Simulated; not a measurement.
# H-type MoS2 bilayer (3R stacking) in a perpendicular field, part 4 of 4

Aim: how the H-type MoS2 bilayer (3R stacking) screens a field along its normal, and what the field does to its bands. A positive field points along +c.

Plane-wave DFT, PBEsol-D3(BJ), built-in PAW (set soft_1); PAW set soft_1 (the session's first sound run).

So far. Step 16 (Same geometry, cutoff 420 eV, functional PBE (run 2)): The dipole is -0.0426 e·Å. Step 17 (Response at this level): The induced dipole is that of a conductor 10.28 Å thick.

## Step 18: Same geometry, cutoff 500 eV, functional r2SCAN

This step: plane-wave DFT, r2SCAN, built-in PAW (set soft_1); PAW set soft_1.

The geometry is kept and the functional is r2SCAN; other changes against the main runs: SCF threshold 1.0e-10 → 1.0e-09 eV, cutoff 420 → 500, k-mesh 18×18×1 → 6×6×1 and no dispersion term, which doesn't act on the electrons.

Input file input.yaml:

```yaml
crystal:
  lattice:
    - [3.1161008101, 0.0, 0.0]
    - [-1.5580504051, 2.6986224623, 0.0]
    - [0.0, 0.0, 26.9363423753]
  atoms:
    - { symbol: S, position: [0.3333333333, 0.6666666667, 0.3341210872] }
    - { symbol: Mo, position: [0.0, 0.0, 0.3921934622] }
    - { symbol: S, position: [0.3333333333, 0.6666666667, 0.4500948978] }
    - { symbol: S, position: [0.6666666667, 0.3333333333, 0.5498816983] }
    - { symbol: Mo, position: [0.3333333333, 0.6666666667, 0.6078650402] }
    - { symbol: S, position: [0.6666666667, 0.3333333333, 0.6658789128] }
kpoints:
  mp_grid: { grid: [6, 6, 1] }
hamiltonian:
  xc: r2scan
  pseudopotentials: { kind: paw, paw: { folder: soft_1 } }
scf:
  occupations: { method: fermi_dirac, width: 0.02585 }
  convergence: { dr2_threshold: 1.0e-09 }
efield:
  axis: 3
  dipole_correction: true
  ramp_position: 0.9443
  ramp_width: 0.1114
  amplitude: 0.1
output:
  write_potential: true
  write_density: true
  volumetric_format: npy
```

Run with:

```sh
$ dft run input.yaml --threads 4 --pin off --max-ram 6144MiB --backend cpu --events-out ev --progress --plain --runs-dir out
```

Numbers of over 12 decimals in the logs are rounded to 6 here.

What it wrote:

```text
[...]
Crystal: 6 atoms, lattice volume = 226.513 Å³
Basis set: ecut = 500 eV, 5739 PW (Γ), exchange–correlation on 96×96×800 points (64 copies of the dense FFT grid, shifted against one another)
Bands: 32, of which v1, the nominal top of the filled ones, is band 26 counted from 1 (25 counted from 0)
Symmetry: 6 space group operations
[...]
k-points: 7 of 36 (time reversal used)
[...]
k-point 0: bands = [... 22 lower, 0.0228, 0.2038, 1.1898, 2.2744, 4.5609, 4.5609, 4.6957, 4.6957, ... 2 higher]
  k-point 1: bands = [... 22 lower, 0.1168, 0.6166, 1.0431, 1.4773, 3.9990, 4.2775, 4.3234, 4.5039, ... 2 higher]
  k-point 2: bands = [... 22 lower, 0.0994, 0.2300, 0.4083, 0.5572, 3.9188, 3.9669, 4.1325, 4.3810, ... 2 higher]
  k-point 6: bands = [... 22 lower, -0.9307, -0.7217, 1.5161, 1.5764, 3.5307, 3.5611, 4.6982, 4.7027, ... 2 higher]
[key lines of the parts left out:]
SCF converged after 14 iterations
Free energy (F): -13564.127076 eV
Fermi energy:    2.834839 eV
Dipole field:    D = 0.042147 V/Å  (p = 0.052759 e·Å, saw-weighted, corrected)
```

Wall time 4.3 s (4 threads of Intel Xeon Platinum 8375C at 2.90GHz (Ice Lake), shared host); peak memory 0.9 GiB; 16 s of CPU time.

The dipole is 0.0528 e·Å.

## Step 19: Same geometry, cutoff 500 eV, functional r2SCAN (run 2)

The same run in the opposite field.

input.yaml, as its differences from that of step 18:

```diff
@@ -25,3 +25,3 @@
   ramp_width: 0.1114
-  amplitude: 0.1
+  amplitude: -0.1
 output:
```

What it wrote:

```text
[...]
Crystal: 6 atoms, lattice volume = 226.513 Å³
Basis set: ecut = 500 eV, 5739 PW (Γ), exchange–correlation on 96×96×800 points (64 copies of the dense FFT grid, shifted against one another)
Bands: 32, of which v1, the nominal top of the filled ones, is band 26 counted from 1 (25 counted from 0)
Symmetry: 6 space group operations
[...]
k-points: 7 of 36 (time reversal used)
[...]
k-point 0: bands = [... 22 lower, 0.0882, 0.2054, 1.1871, 2.2799, 4.5304, 4.5304, 4.6849, 4.6849, ... 2 higher]
  k-point 1: bands = [... 22 lower, 0.1032, 0.6239, 1.0347, 1.4919, 3.9771, 4.2848, 4.2944, 4.4971, ... 2 higher]
  k-point 2: bands = [... 22 lower, 0.0560, 0.2735, 0.3539, 0.6056, 3.8996, 3.9298, 4.1694, 4.4015, ... 2 higher]
  k-point 6: bands = [... 22 lower, -1.0009, -0.6716, 1.4456, 1.6462, 3.4603, 3.6310, 4.6276, 4.7456, ... 2 higher]
[key lines of the parts left out:]
SCF converged after 14 iterations
Free energy (F): -13564.125996 eV
Fermi energy:    2.824429 eV
Dipole field:    D = -0.033515 V/Å  (p = -0.041954 e·Å, saw-weighted, corrected)
```

Run time: 4.3 s. Hardware: 4 threads; peak memory 0.91 GiB.

The dipole is -0.0420 e·Å.

## Step 20: Response at this level

This step: plane-wave DFT, r2SCAN, built-in PAW (set soft_1); response to a field along the normal, atoms held; PAW set soft_1.

The induced dipole is that of a conductor 10.19 Å thick.

## Step 21: Same geometry, cutoff 420 eV, functional HSE06

This step: plane-wave DFT, HSE06, built-in PAW (set soft_1); PAW set soft_1.

The geometry is kept and the functional is HSE06; other changes against the main runs: SCF threshold 1.0e-10 → 1.0e-09 eV, k-mesh 18×18×1 → 6×6×1 and no dispersion term, which doesn't act on the electrons.

input.yaml, as its differences from that of step 19:

```diff
@@ -15,3 +15,3 @@
 hamiltonian:
-  xc: r2scan
+  xc: hse06
   pseudopotentials: { kind: paw, paw: { folder: soft_1 } }
@@ -25,3 +25,3 @@
   ramp_width: 0.1114
-  amplitude: -0.1
+  amplitude: 0.1
 output:
```

What it wrote:

```text
[...]
Crystal: 6 atoms, lattice volume = 226.513 Å³
Basis set: ecut = 420 eV, 4399 PW (Γ)
Bands: 32, of which v1, the nominal top of the filled ones, is band 26 counted from 1 (25 counted from 0)
Symmetry: 6 space group operations
[...]
k-points: 7 of 36 (time reversal used)
[...]
k-point 0: bands = [... 22 lower, -0.2978, -0.2131, 0.8636, 2.0195, 4.8776, 4.8776, 5.0245]
  k-point 1: bands = [... 22 lower, -0.2842, 0.2225, 0.6958, 1.1688, 4.2457, 4.5406, 4.6097]
  k-point 2: bands = [... 22 lower, -0.2861, -0.1494, 0.0132, 0.1629, 4.1603, 4.2303, 4.4056]
  k-point 6: bands = [... 22 lower, -1.4301, -1.2119, 1.2893, 1.3454, 3.6919, 3.7149, 5.0273]
  guard bands above this table: 3 of the run's 32 bands. The solve was not asked for them (output.publish_guard_bands: true or output.eigenvalues: true publishes all)
[key lines of the parts left out:]
Free energy (F): -13531.574489 eV
Fermi energy:    2.806036 eV
Dipole field:    D = 0.041841 V/Å  (p = 0.052376 e·Å, saw-weighted, corrected)
```

Elapsed: 21 s, on 4 threads; peak memory 2.5 GiB; 75 s of CPU time.

A gap read on the k-mesh alone can miss the band edges.

The dipole is 0.0524 e·Å.

## Step 22: Same geometry, cutoff 420 eV, functional HSE06 (run 2)

The same run in the opposite field.

input.yaml, as its differences from that of step 21:

```diff
@@ -25,3 +25,3 @@
   ramp_width: 0.1114
-  amplitude: 0.1
+  amplitude: -0.1
 output:
```

What it wrote:

```text
[...]
Crystal: 6 atoms, lattice volume = 226.513 Å³
Basis set: ecut = 420 eV, 4399 PW (Γ)
Bands: 32, of which v1, the nominal top of the filled ones, is band 26 counted from 1 (25 counted from 0)
Symmetry: 6 space group operations
[...]
k-points: 7 of 36 (time reversal used)
[...]
--- Band table (eV; the first three rows and the last of 7) ---
  k-point 0: bands = [... 22 lower, -0.2293, -0.2114, 0.8608, 2.0250, 4.8480, 4.8480, 5.0094]
  k-point 1: bands = [... 22 lower, -0.2985, 0.2310, 0.6868, 1.1833, 4.2235, 4.5482, 4.5804]
  k-point 2: bands = [... 22 lower, -0.3304, -0.1049, -0.0446, 0.2142, 4.1409, 4.1926, 4.4431]
  k-point 6: bands = [... 22 lower, -1.5049, -1.1594, 1.2132, 1.4208, 3.6157, 3.7906, 4.9660]
[...]
[key lines of the parts left out:]
Free energy (F): -13531.573423 eV
Fermi energy:    2.793265 eV
Dipole field:    D = -0.033321 V/Å  (p = -0.041711 e·Å, saw-weighted, corrected)
```

Elapsed: 21 s, on 4 threads; peak memory 2.5 GiB; 76 s of CPU time.

The dipole is -0.0417 e·Å.

## Step 23: Comparing the runs

Times are for 4 threads of Intel Xeon Platinum 8375C at 2.90GHz (Ice Lake), shared host. Results by setting:

```csv
no.,functional,field,dipole along the normal (e·Å),time,memory (GiB)
1,lda,0.1 V/Å,0.05343,1.9 s,0.50
2,lda,-0.1 V/Å,-0.04255,1.9 s,0.49
3,pbe,0.1 V/Å,0.05300,1.9 s,0.51
4,pbe,-0.1 V/Å,-0.04255,1.8 s,0.51
5,r2scan,0.1 V/Å,0.05276,4.3 s,0.90
6,r2scan,-0.1 V/Å,-0.04195,4.3 s,0.91
7,hse06,0.1 V/Å,0.05238,21 s,2.5
8,hse06,-0.1 V/Å,-0.04171,21 s,2.5
```

## Step 24: Response at this level

This step: plane-wave DFT, HSE06, built-in PAW (set soft_1); response to a field along the normal, atoms held; PAW set soft_1.

The induced dipole is that of a conductor 10.12 Å thick.

## Step 25: A changed input

This step: plane-wave DFT, PBEsol-D3(BJ), built-in PAW (set soft_1).

A run with a changed input: it repeats the earlier run at 0.1 V/Å with efield.dipole_correction from true to false and efield.amplitude from 0.1 to -0.3.

input.yaml, the sections that differ from step 22:

```yaml
kpoints:
  mp_grid: { grid: [18, 18, 1] }
  band_path:
    path: [[0, 0, 0], [0.5, 0, 0], [0.33333333, 0.33333333, 0], [0, 0, 0]]
    npoints: 16
hamiltonian:
  xc: pbesol
  dispersion: d3bj
  pseudopotentials: { kind: paw, paw: { folder: soft_1 }, xc_functional: pbe }
scf:
  occupations: { method: fermi_dirac, width: 0.02585 }
  convergence: { dr2_threshold: 1.0e-10 }
efield:
  axis: 3
  dipole_correction: false
  ramp_position: 0.9443
  ramp_width: 0.1114
  amplitude: -0.3
# crystal, output: as in step 22
```

What it wrote:

```text
[...]
Crystal: 6 atoms, lattice volume = 226.513 Å³
Basis set: ecut = 420 eV, 4399 PW (Γ)
Bands: 32, of which v1, the nominal top of the filled ones, is band 26 counted from 1 (25 counted from 0)
Symmetry: 6 space group operations
[...]
k-points: 37 of 324 (time reversal used)
[...]
SCF iter   1: F=—  HF=-13345.194510 eV  |F-HF|=—  |Δ(HF+E_count)|=         —  Δρ=5.83e-2  dr2=1.24e1  ethr=3.10e-3  p=-0.000 e·Å  V_vac-E_F(+/−)=2.13/8.81 eV  ⟨swp⟩=12.9  Hψ=8170  notcnv=0
[...]
SCF iter  18: F=-13342.297235 eV  HF=-13342.297235 eV  |F-HF|=7.28e-12  |Δ(HF+E_count)|=  2.18e-11  Δρ=1.03e-7  dr2=3.48e-11  ethr=1.00e-12  p=-0.224 e·Å  V_vac-E_F(+/−)=2.01/7.86 eV  ⟨swp⟩=2.5  Hψ=2216  notcnv=0
SCF 1 converged in 18 iterations: F = -13342.297235 eV  dr2 = 3.48e-11
[...]
SCF converged after 18 iterations
Free energy (F): -13342.297235 eV
[...]
Internal energy: -13342.297235 eV  (E = F + TS)
E sigma→0 (E₀):  -13342.297235 eV
Fermi energy:    2.811720 eV
Dipole field:    D = -0.178913 V/Å  (p = -0.223962 e·Å, saw-weighted)
Work function:   not extracted (applied field tilts the vacuum); planar V_es + V_field profile in the machine report
[...]
--- Band table (eV; the first three rows and the last of 37) ---
  k-point 0: bands = [... 22 lower, 0.4216, 0.4216, 1.2872, 2.3981, 4.3605, 4.3605, 4.5766, 4.5766, ... 2 higher]
  k-point 1: bands = [... 22 lower, 0.3393, 0.6700, 1.2975, 2.3137, 4.2934, 4.4444, 4.4756, 4.5328, ... 2 higher]
  k-point 2: bands = [... 22 lower, 0.3003, 0.8105, 1.2909, 2.0502, 4.1227, 4.2454, 4.3756, 4.6081, ... 2 higher]
  k-point 36: bands = [... 22 lower, -0.8511, -0.3085, 1.4316, 1.8692, 3.3342, 3.7412, 4.3764, 4.6663, ... 2 higher]
```

The job ended after 12 s (4 threads; peak memory 0.7 GiB).

```
                               quantity  this run  earlier run  difference
          dipole along the normal (e·Å)   -0.2240      0.05330       -0.28
                gap along the path (eV)    0.8812       0.9934       -0.11
smallest direct gap along the path (eV)     1.465        1.834       -0.37
```

The applied field differs, and the slope found earlier predicts a dipole of -0.138 e·Å; this run gives -0.224 e·Å, 0.086 e·Å less.

With the dipole correction off, the periodic images add a field of their own to the typed one.

Besides the dipole, what moves beyond 0.01 in its unit (for the dipole 0.5 % and 5e-5 e·Å): smallest direct gap along the path (-0.369 eV) and gap along the path (-0.112 eV).

These numbers are not those of the isolated slab.

## Step 26: Varying the input

This step: plane-wave DFT, PBEsol-D3(BJ), built-in PAW (set soft_1), but for the change named below.

Another changed input: it repeats the earlier run at 0.1 V/Å with crystal.symmetry to detect: false and hamiltonian.xc from pbesol to lda.

input.yaml, as its differences from that of step 25:

```diff
@@ -12,2 +12,3 @@
     - { symbol: S, position: [0.6666666667, 0.3333333333, 0.6658789128] }
+  symmetry: { detect: false }
 kpoints:
@@ -18,3 +19,3 @@
 hamiltonian:
-  xc: pbesol
+  xc: lda
   dispersion: d3bj
@@ -26,6 +27,6 @@
   axis: 3
-  dipole_correction: false
+  dipole_correction: true
   ramp_position: 0.9443
   ramp_width: 0.1114
-  amplitude: -0.3
+  amplitude: 0.1
 output:
```

What it wrote:

```text
Warning: the engine holds no damping parameters fitted to this dispersion correction and functional, so the run takes those fitted to pbe (hamiltonian.dispersion, under Limitations)
[...]
Crystal: 6 atoms, lattice volume = 226.513 Å³
Basis set: ecut = 420 eV, 4399 PW (Γ)
Bands: 32, of which v1, the nominal top of the filled ones, is band 26 counted from 1 (25 counted from 0)
Symmetry: 1 space group operations
k-points: 164 of 324 (time reversal used)
[...]
SCF iter   1: F=—  HF=-13174.886544 eV  |F-HF|=—  |Δ(HF+E_count)|=         —  Δρ=5.85e-2  dr2=1.11e1  ethr=3.10e-3  p=0.052 e·Å  D=4.16e-2 V/Å  ΔV_dip=-1.12 eV  dr2_dipole=2.79e-6  V_vac-E_F(+/−)=6.01/4.81 eV  ⟨swp⟩=13.3  Hψ=36035  notcnv=0
[...]
SCF iter  15: F=-13172.074128 eV  HF=-13172.074128 eV  |F-HF|=7.28e-12  |Δ(HF+E_count)|=  1.82e-12  Δρ=4.87e-8  dr2=1.80e-11  ethr=1.00e-12  p=0.053 e·Å  D=4.27e-2 V/Å  ΔV_dip=-1.15 eV  dr2_dipole=8.58e-14  V_vac-E_F(+/−)=5.51/4.33 eV  ⟨swp⟩=12.9  Hψ=17503  notcnv=0
SCF 1 converged in 15 iterations: F = -13172.074128 eV  dr2 = 1.80e-11
[...]
SCF converged after 15 iterations
Free energy (F): -13172.074128 eV
[...]
Internal energy: -13172.074128 eV  (E = F + TS)
E sigma→0 (E₀):  -13172.074128 eV
Fermi energy:    2.667792 eV
Dipole field:    D = 0.042703 V/Å  (p = 0.053455 e·Å, saw-weighted, corrected)
Work function:   not extracted (applied field tilts the vacuum); planar V_es + V_field profile in the machine report
[...]
--- Band table (eV; the first three rows and the last of 164) ---
  k-point 0: bands = [... 22 lower, 0.0717, 0.2290, 1.1027, 2.2062, 4.3183, 4.3183, 4.4463, 4.4463, ... 2 higher]
  k-point 1: bands = [... 22 lower, 0.1162, 0.4749, 1.1044, 2.1209, 4.2737, 4.3648, 4.3740, 4.4998, ... 2 higher]
  k-point 2: bands = [... 22 lower, 0.1894, 0.6531, 1.0848, 1.8510, 4.1379, 4.1695, 4.2232, 4.3132, ... 2 higher]
  k-point 163: bands = [... 22 lower, 0.5245, 0.7378, 0.7432, 0.8667, 3.9207, 3.9847, 4.3488, 4.5079, ... 2 higher]
```

It took 35 s on 4 threads; peak memory 1.4 GiB.

This step gave:

```
gap on the k-mesh                  : 0.9819 eV
dipole along the normal            : 0.05346 e·Å
gap along the path                 : 0.9702 eV
smallest direct gap along the path : 1.829 eV
gap, the smaller of path and mesh  : 0.9702 eV
```

The electronic bands at the labelled points (eV, zero at the Fermi level of the run, which the smearing sets inside the gap):

```csv
point,band 23,band 24,band 25,band 26,band 27,band 28,band 29,band 30
Γ,-2.60,-2.44,-1.57,-0.46,1.65,1.65,1.78,1.78
halfway,-2.80,-2.31,-2.06,-1.89,0.81,1.18,1.29,1.40
M,-2.14,-1.93,-1.92,-1.80,1.25,1.32,1.68,1.84
halfway,-3.20,-3.02,-1.54,-1.43,1.12,1.18,1.94,2.10
K,-3.48,-3.27,-1.23,-1.16,0.67,0.71,1.70,1.71
halfway,-2.33,-2.12,-2.04,-1.99,0.52,0.95,1.37,1.43
Γ,-2.60,-2.44,-1.57,-0.46,1.65,1.65,1.78,1.78
```

| quantity | this run | earlier run | difference |
| --- | --- | --- | --- |
| dipole along the normal (e·Å) | 0.05346 | 0.05330 | 1.6e-4 |
| gap along the path (eV) | 0.9702 | 0.9934 | -0.023 |
| smallest direct gap along the path (eV) | 1.829 | 1.834 | -0.0050 |
| gap on the k-mesh (eV) | 0.9819 | 1.005 | -0.024 |

What moves beyond 0.01 in its unit (for the dipole 0.5 % and 5e-5 e·Å): gap on the k-mesh (-0.0235 eV) and gap along the path (-0.0232 eV).

## Step 27: Results

```
gap without field                             : 0.984 eV
ionisation energy, upper face                 : 5.16 eV
electron affinity, upper face                 : 4.18 eV
step between the vacuum levels                : -0.117 eV
equivalent conductor thickness, atoms held    : 10.3 Å
equivalent conductor thickness, atoms relaxed : 10.3 Å
equivalent conductor thickness, LDA           : 10.3 Å
equivalent conductor thickness, PBE           : 10.3 Å
equivalent conductor thickness, r2SCAN        : 10.2 Å
equivalent conductor thickness, HSE06         : 10.1 Å
```

In words: The induced dipole equals that of a perfect conductor 10.30 Å thick, while the outer atoms lie 8.94 Å apart; an out-of-plane ε follows only once a thickness t is chosen, by 1 − 1/ε = 10.30 Å / t. The two faces differ: the vacuum level above lies 0.12 eV lower than the one below. The gap goes from 0.98 eV to 0.98 eV at 0.5 V/Å. Across the functionals the thickness runs from 10.12 to 10.33 Å; those runs use a coarser k-mesh, so they are to be compared with each other. With the field reversed the gap is 0.93 eV at -0.3 V/Å. Semilocal functionals give gaps that are too small, and excitons are not included. Spin-orbit coupling is left out, which matters for the bands of elements this heavy. With this functional, D3(BJ) tends to leave the relaxed cell short of measured lattice constants, by some per cent.

[Logs are printed without paths, hosts, clocks, repeated set-up lines and the standing remarks that a program may print on its own settings, such as how far it seeks lower states.]

[Hosts, paths, dates, database ids (printed as entryN), source tags and the programs' standing remarks are cut or masked in the printed files.]

[Maps of the electrostatic potential energy from the program leave out the sawtooth potential of an applied field or a dipole correction, so their vacuum need not be flat; planar profiles and work functions include it.]
